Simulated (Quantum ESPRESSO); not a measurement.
# Carriers in MgI2 (invented, fluorite type), part 3 of 5

Aim: where do the bands of MgI2 (invented, fluorite type) have their extrema, how heavy are electrons and holes, and what Seebeck coefficient follows?

Quantum ESPRESSO 7.5; DFT PBE, scalar-relativistic, plane waves, GBRV ultrasoft pseudopotentials.

So far, gap on the ground-state mesh (eV): step 2 (a first look on a coarse mesh) 0.349; step 3 (relaxing the structure) 0.588. The relaxed cell has a = 7.528 Å (conventional setting).

### Step 4. Ground state

The self-consistent density of the unstrained cell, on which its band runs build.

File scf.in:

```
&control
   calculation = 'scf'
   prefix = 'x'
   outdir = './tmp'
   pseudo_dir = './pseudo'
   tprnfor = .true.
   tstress = .true.
/
&system
   ibrav = 0
   nat = 3
   ntyp = 2
   ecutwfc = 45.0
   ecutrho = 270.0
   occupations = 'fixed'
   nbnd = 14
/
&electrons
   conv_thr = 1.0d-12
   mixing_beta = 0.7
   electron_maxstep = 100
/
ATOMIC_SPECIES
 Mg     24.3050  Mg.upf
 I     126.9045  I.upf
CELL_PARAMETERS angstrom
     0.000000000    3.763821649    3.763821649
     3.763821649    0.000000000    3.763821649
     3.763821649    3.763821649    0.000000000
ATOMIC_POSITIONS crystal
 Mg     0.000000000   0.000000000   0.000000000
 I      0.250000000   0.250000000   0.250000000
 I      0.750000000   0.750000000   0.750000000
K_POINTS automatic
 8 8 8 0 0 0
```

Run with:

```bash
OMP_NUM_THREADS=1 mpirun -n 4 pw.x -nk 4 -in scf.in > scf.out
```

The log of the run:

```text
[banner, memory and clock lines left out]
Program PWSCF v.7.5

     Message from routine setup:
     using ibrav=0 with symmetry is DISCOURAGED, use correct ibrav instead

     G-vector sticks info

     bravais-lattice index     =            0
     lattice parameter (alat)  =      10.0587  a.u.
     unit-cell volume          =     719.6374 (a.u.)^3
     number of atoms/cell      =            3
     number of atomic types    =            2
     number of electrons       =        24.00
     number of Kohn-Sham states=           14
     kinetic-energy cutoff     =      45.0000  Ry
     charge density cutoff     =     270.0000  Ry
     scf convergence threshold =      1.0E-12
     mixing beta               =       0.7000
     number of iterations used =            8  plain     mixing
     Exchange-correlation= SLA  PW   PBE  PBE
                           (   1   4   3   4   0   0   0)

     celldm(1)=  10.058724  celldm(2)=   0.000000  celldm(3)=   0.000000
     celldm(4)=   0.000000  celldm(5)=   0.000000  celldm(6)=   0.000000

     crystal axes: (cart. coord. in units of alat)
               a(1) = (   0.000000   0.707107   0.707107 )
               a(2) = (   0.707107   0.000000   0.707107 )
               a(3) = (   0.707107   0.707107   0.000000 )

     reciprocal axes: (cart. coord. in units 2 pi/alat)
               b(1) = ( -0.707107  0.707107  0.707107 )
               b(2) = (  0.707107 -0.707107  0.707107 )
               b(3) = (  0.707107  0.707107 -0.707107 )

     PseudoPot. # 1 for Mg read from file:
     ./pseudo/Mg.upf
     Pseudo is Ultrasoft, Zval = 10.0
     Using radial grid of  821 points,  7 beta functions with:
                l(1) =   0
                l(2) =   0
                l(3) =   0
                l(4) =   1
                l(5) =   1
                l(6) =   2
                l(7) =   2
     Q(r) pseudized with  8 coefficients,  rinner =    1.200   1.200   1.200
                                                       1.200   1.200

     PseudoPot. # 2 for I  read from file:
     ./pseudo/I.upf
     Pseudo is Ultrasoft + core correction, Zval =  7.0
     Using radial grid of  893 points,  6 beta functions with:
                l(1) =   0
                l(2) =   0
                l(3) =   1
                l(4) =   1
                l(5) =   2
                l(6) =   2
     Q(r) pseudized with  8 coefficients,  rinner =    1.500   1.500   1.500
                                                       1.500   1.500

     atomic species   valence    mass     pseudopotential
     Mg               10.00    24.30500     Mg( 1.00)
     I                 7.00   126.90450     I ( 1.00)

     48 Sym. Ops., with inversion, found

   Cartesian axes

     site n.     atom                  positions (alat units)
         1        Mg     tau(   1) = (   0.0000000   0.0000000   0.0000000  )
         2        I      tau(   2) = (   0.3535534   0.3535534   0.3535534  )
         3        I      tau(   3) = (   1.0606602   1.0606602   1.0606602  )

     number of k points=    29
                       cart. coord. in units 2pi/alat
        k(    1) = (   0.0000000   0.0000000   0.0000000), wk =   0.0039062
        k(    2) = (   0.0883883   0.0883883  -0.0883883), wk =   0.0312500
        k(    3) = (   0.1767767   0.1767767  -0.1767767), wk =   0.0312500
        k(    4) = (   0.2651650   0.2651650  -0.2651650), wk =   0.0312500
        k(    5) = (  -0.3535534  -0.3535534   0.3535534), wk =   0.0156250
        k(    6) = (   0.1767767   0.0000000   0.0000000), wk =   0.0234375
        k(    7) = (   0.2651650   0.0883883  -0.0883883), wk =   0.0937500
        k(    8) = (   0.3535534   0.1767767  -0.1767767), wk =   0.0937500
        k(    9) = (  -0.2651650  -0.4419417   0.4419417), wk =   0.0937500
        k(   10) = (  -0.1767767  -0.3535534   0.3535534), wk =   0.0937500
        k(   11) = (  -0.0883883  -0.2651650   0.2651650), wk =   0.0937500
        k(   12) = (   0.0000000  -0.1767767   0.1767767), wk =   0.0468750
        k(   13) = (   0.3535534   0.0000000   0.0000000), wk =   0.0234375
        k(   14) = (   0.4419417   0.0883883  -0.0883883), wk =   0.0937500
        k(   15) = (  -0.1767767  -0.5303301   0.5303301), wk =   0.0937500
        k(   16) = (  -0.0883883  -0.4419417   0.4419417), wk =   0.0937500
[...]
k(   22) = (   0.3535534   0.1767767   0.0000000), wk =   0.0937500
        k(   23) = (  -0.2651650  -0.4419417   0.6187184), wk =   0.1875000
        k(   24) = (  -0.1767767  -0.3535534   0.5303301), wk =   0.0937500
        k(   25) = (  -0.1767767  -0.5303301   0.7071068), wk =   0.0937500
        k(   26) = (  -0.0883883  -0.4419417   0.6187184), wk =   0.1875000
        k(   27) = (   0.0000000  -0.3535534   0.5303301), wk =   0.0937500
        k(   28) = (  -0.7071068   0.1767767  -0.0000000), wk =   0.0468750
        k(   29) = (  -0.7071068   0.3535534   0.0000000), wk =   0.0234375

     Dense  grid:    53977 G-vectors     FFT dimensions: (  54,  54,  54)

     Smooth grid:    29363 G-vectors     FFT dimensions: (  45,  45,  45)

     Check: negative core charge=   -0.000002

     Initial potential from superposition of free atoms

     starting charge      23.6996, renormalised to      24.0000
     Starting wfcs are   13 randomized atomic wfcs +    1 random wfcs

     per-process dynamical memory:    44.8 Mb

     Self-consistent Calculation

     iteration #  1     ecut=    45.00 Ry     beta= 0.70
     Davidson diagonalization with overlap
     ethr =  1.00E-02,  avg # of iterations =  4.4

     Threshold (ethr) on eigenvalues was too large:
     Diagonalizing with lowered threshold

     Davidson diagonalization with overlap
     ethr =  5.85E-04,  avg # of iterations =  1.4

     total energy              =    -256.72502254 Ry
     estimated scf accuracy    <       0.13660667 Ry

     iteration #  2     ecut=    45.00 Ry     beta= 0.70
     Davidson diagonalization with overlap
     ethr =  5.69E-04,  avg # of iterations =  2.2

     total energy              =    -256.76061149 Ry
     estimated scf accuracy    <       0.02069561 Ry

     iteration #  3     ecut=    45.00 Ry     beta= 0.70
     Davidson diagonalization with overlap
     ethr =  8.62E-05,  avg # of iterations =  2.6

     total energy              =    -256.76383432 Ry
     estimated scf accuracy    <       0.00052565 Ry

     iteration #  4     ecut=    45.00 Ry     beta= 0.70
     Davidson diagonalization with overlap
     ethr =  2.19E-06,  avg # of iterations =  6.6

     total energy              =    -256.76388397 Ry
     estimated scf accuracy    <       0.00000850 Ry

     iteration #  5     ecut=    45.00 Ry     beta= 0.70
     Davidson diagonalization with overlap
     ethr =  3.54E-08,  avg # of iterations =  4.7

     total energy              =    -256.76389331 Ry
     estimated scf accuracy    <       0.00000043 Ry

     iteration #  6     ecut=    45.00 Ry     beta= 0.70
     Davidson diagonalization with overlap
     ethr =  1.78E-09,  avg # of iterations =  2.3

     total energy              =    -256.76389341 Ry
     estimated scf accuracy    <       0.00000005 Ry

     iteration #  7     ecut=    45.00 Ry     beta= 0.70
     Davidson diagonalization with overlap
     ethr =  1.90E-10,  avg # of iterations =  2.5

     total energy              =    -256.76389343 Ry
     estimated scf accuracy    <          9.3E-10 Ry

     iteration #  8     ecut=    45.00 Ry     beta= 0.70
     Davidson diagonalization with overlap
     ethr =  3.88E-12,  avg # of iterations =  4.7

     total energy              =    -256.76389343 Ry
     estimated scf accuracy    <          2.5E-11 Ry

     iteration #  9     ecut=    45.00 Ry     beta= 0.70
     Davidson diagonalization with overlap
     ethr =  1.06E-13,  avg # of iterations =  4.3

     total energy              =    -256.76389343 Ry
     estimated scf accuracy    <          1.6E-11 Ry

     iteration # 10     ecut=    45.00 Ry     beta= 0.70
     Davidson diagonalization with overlap
     ethr =  1.00E-13,  avg # of iterations =  2.0

     End of self-consistent calculation

          k = 0.0000 0.0000 0.0000 (  3695 PWs)   bands (ev):

   -73.1980 -39.9506 -39.9506 -39.9506  -8.8039  -7.2694   1.1712   1.1712
     1.1712   3.0020   3.0020   3.0020   4.6833   7.2338

          k = 0.0884 0.0884-0.0884 (  3677 PWs)   bands (ev):

   -73.1980 -39.9506 -39.9506 -39.9506  -8.7485  -7.3306   1.1379   1.1979
     1.1979   2.5533   2.8607   2.8607   5.2560   7.3611

          k = 0.1768 0.1768-0.1768 (  3660 PWs)   bands (ev):

   -73.1980 -39.9506 -39.9506 -39.9506  -8.5892  -7.5036   1.0156   1.2865
     1.2865   1.9754   2.5186   2.5186   6.0417   7.8972

          k = 0.2652 0.2652-0.2652 (  3681 PWs)   bands (ev):

   -73.1980 -39.9506 -39.9506 -39.9506  -8.3471  -7.7593   0.8259   1.4509
     1.4509   1.6711   2.1266   2.1266   6.5408   8.6399

          k =-0.3536-0.3536 0.3536 (  3648 PWs)   bands (ev):

   -73.1980 -39.9506 -39.9506 -39.9506  -8.0630  -8.0490   0.7321   1.5889
     1.6231   1.6231   1.8662   1.8662   6.7501   9.1831

          k = 0.1768 0.0000 0.0000 (  3675 PWs)   bands (ev):

   -73.1980 -39.9506 -39.9506 -39.9506  -8.7316  -7.3464   1.0283   1.0283
     1.5072   2.0478   3.0896   3.0896   5.2308   7.0867

          k = 0.2652 0.0884-0.0884 (  3667 PWs)   bands (ev):

   -73.1980 -39.9506 -39.9506 -39.9506  -8.6120  -7.4699   0.8658   0.9511
     1.4242   1.8318   2.9081   3.0239   5.6955   7.3596

          k = 0.3536 0.1768-0.1768 (  3676 PWs)   bands (ev):

   -73.1980 -39.9506 -39.9506 -39.9506  -8.4063  -7.6819   0.5806   0.9941
     1.1168   2.1306   2.5278   2.7436   6.1718   8.1648

          k =-0.2652-0.4419 0.4419 (  3676 PWs)   bands (ev):

   -73.1980 -39.9506 -39.9506 -39.9506  -8.1445  -7.9488   0.3585   1.0554
     1.1737   2.0462   2.3851   2.5570   6.5336   8.9384

          k =-0.1768-0.3536 0.3536 (  3688 PWs)   bands (ev):

   -73.1980 -39.9506 -39.9506 -39.9506  -8.2289  -7.8653   0.3576   1.1500
     1.4880   1.7533   2.0355   2.8731   6.5179   8.6705

          k =-0.0884-0.2652 0.2652 (  3667 PWs)   bands (ev):

   -73.1980 -39.9506 -39.9506 -39.9506  -8.4783  -7.6124   0.5551   1.3956
     1.5593   1.6950   1.9446   3.1389   6.1491   7.9497

          k = 0.0000-0.1768 0.1768 (  3681 PWs)   bands (ev):

   -73.1980 -39.9506 -39.9506 -39.9506  -8.6601  -7.4244   0.8522   1.3076
     1.4297   1.9770   2.4240   3.1738   5.6709   7.5327

          k = 0.3536 0.0000 0.0000 (  3655 PWs)   bands (ev):

   -73.1980 -39.9506 -39.9506 -39.9506  -8.5447  -7.5200   0.6811   0.7323
     0.7323   2.4037   3.2965   3.2965   5.4417   7.2559

          k = 0.4419 0.0884-0.0884 (  3659 PWs)   bands (ev):

   -73.1980 -39.9506 -39.9506 -39.9506  -8.4000  -7.6506   0.1262   0.6510
     0.6594   2.8977   3.1694   3.2580   5.5798   7.8238

          k =-0.1768-0.5303 0.5303 (  3659 PWs)   bands (ev):

   -73.1980 -39.9506 -39.9506 -39.9506  -8.2031  -7.8447  -0.1769   0.6457
     0.7485   2.7471   2.9838   3.3312   5.9557   8.6990

          k =-0.0884-0.4419 0.4419 (  3668 PWs)   bands (ev):

   -73.1980 -39.9506 -39.9506 -39.9506  -8.0725  -7.9858  -0.1919   0.7582
     1.0026   2.3055   2.5900   3.5817   6.2973   8.9729

          k = 0.0000-0.3536 0.3536 (  3669 PWs)   bands (ev):

[...]
k = 0.5303-0.0000 0.0000 (  3671 PWs)   bands (ev):

[...]
k =-0.0884-0.6187 0.6187 (  3664 PWs)   bands (ev):

[...]
k = 0.0000-0.5303 0.5303 (  3660 PWs)   bands (ev):

[...]
k =-0.7071 0.0000 0.0000 (  3692 PWs)   bands (ev):

[...]
k = 0.3536 0.1768 0.0000 (  3654 PWs)   bands (ev):

   -73.1980 -39.9506 -39.9506 -39.9506  -8.4752  -7.6001   0.4445   0.8987
[...]
k =-0.2652-0.4419 0.6187 (  3662 PWs)   bands (ev):

   -73.1980 -39.9506 -39.9506 -39.9506  -8.2712  -7.7969   0.0785   0.6175
[...]
k =-0.1768-0.3536 0.5303 (  3656 PWs)   bands (ev):

   -73.1980 -39.9506 -39.9506 -39.9506  -8.0361  -8.0290  -0.0581   0.5271
[...]
k =-0.1768-0.5303 0.7071 (  3683 PWs)   bands (ev):

   -73.1980 -39.9506 -39.9506 -39.9506  -8.2695  -7.7608  -0.2717   0.3646
     0.8322   2.7864   3.3991   3.5961   5.6365   8.3045

          k =-0.0884-0.4419 0.6187 (  3670 PWs)   bands (ev):

   -73.1980 -39.9506 -39.9506 -39.9506  -8.1089  -7.9174  -0.4280   0.2448
     1.1392   2.2811   3.5150   3.7555   5.9452   8.6203

          k = 0.0000-0.3536 0.5303 (  3665 PWs)   bands (ev):

   -73.1980 -39.9506 -39.9506 -39.9506  -8.0977  -7.9444  -0.3046   0.3281
     1.5483   1.7711   3.1934   3.7617   6.1590   8.5105

          k =-0.7071 0.1768-0.0000 (  3688 PWs)   bands (ev):

   -73.1980 -39.9506 -39.9506 -39.9506  -8.1767  -7.8237  -0.6168   0.2456
     0.7413   2.9120   3.6634   4.0228   5.5303   8.7275

          k =-0.7071 0.3536 0.0000 (  3676 PWs)   bands (ev):

   -73.1980 -39.9506 -39.9506 -39.9506  -8.0085  -8.0085  -0.5073   0.0751
     1.6908   1.6908   3.7696   3.9035   6.0048   8.2828

     highest occupied, lowest unoccupied level (ev):     4.0955    4.6833

!    total energy              =    -256.76389343 Ry
     estimated scf accuracy    <          3.3E-13 Ry

     The total energy is the sum of the following terms:
     one-electron contribution =    -118.90783017 Ry
     hartree contribution      =      62.96047859 Ry
     xc contribution           =    -113.70775170 Ry
     ewald contribution        =     -87.10879015 Ry

     convergence has been achieved in  10 iterations

     Forces acting on atoms (cartesian axes, Ry/au):

     atom    1 type  1   force =     0.00000000   -0.00000000   -0.00000000
     atom    2 type  2   force =    -0.00000000    0.00000000    0.00000000
     atom    3 type  2   force =     0.00000000   -0.00000000   -0.00000000

     Total force =     0.000000     Total SCF correction =     0.000000

     Computing stress (Cartesian axis) and pressure

          total   stress  (Ry/bohr**3)                   (kbar)     P=        0.04
   0.00000027   0.00000000   0.00000000            0.04        0.00        0.00
   0.00000000   0.00000027   0.00000000            0.00        0.04        0.00
   0.00000000   0.00000000   0.00000027            0.00        0.00        0.04

     XML data file, charge density, pseudopotentials, collected wavefunctions
```

It took 16 s on 4 MPI ranks of Arm Neoverse V1, shared host; peak memory 0.13 GiB.

At this level the gap is 0.59 eV on the k-mesh of the self-consistent run, which can miss the band edges.

(Continued in part 4 of 5.)

[Launcher and loader lines and one remark on files are left out of these logs.]

[Logs are printed without paths, hosts, clocks, repeated set-up lines and the standing remarks that a program may print on its own settings, such as how far it seeks lower states.]

[Hosts, paths, dates, database ids (printed as entryN), source tags and the programs' standing remarks are cut or masked in the printed files.]
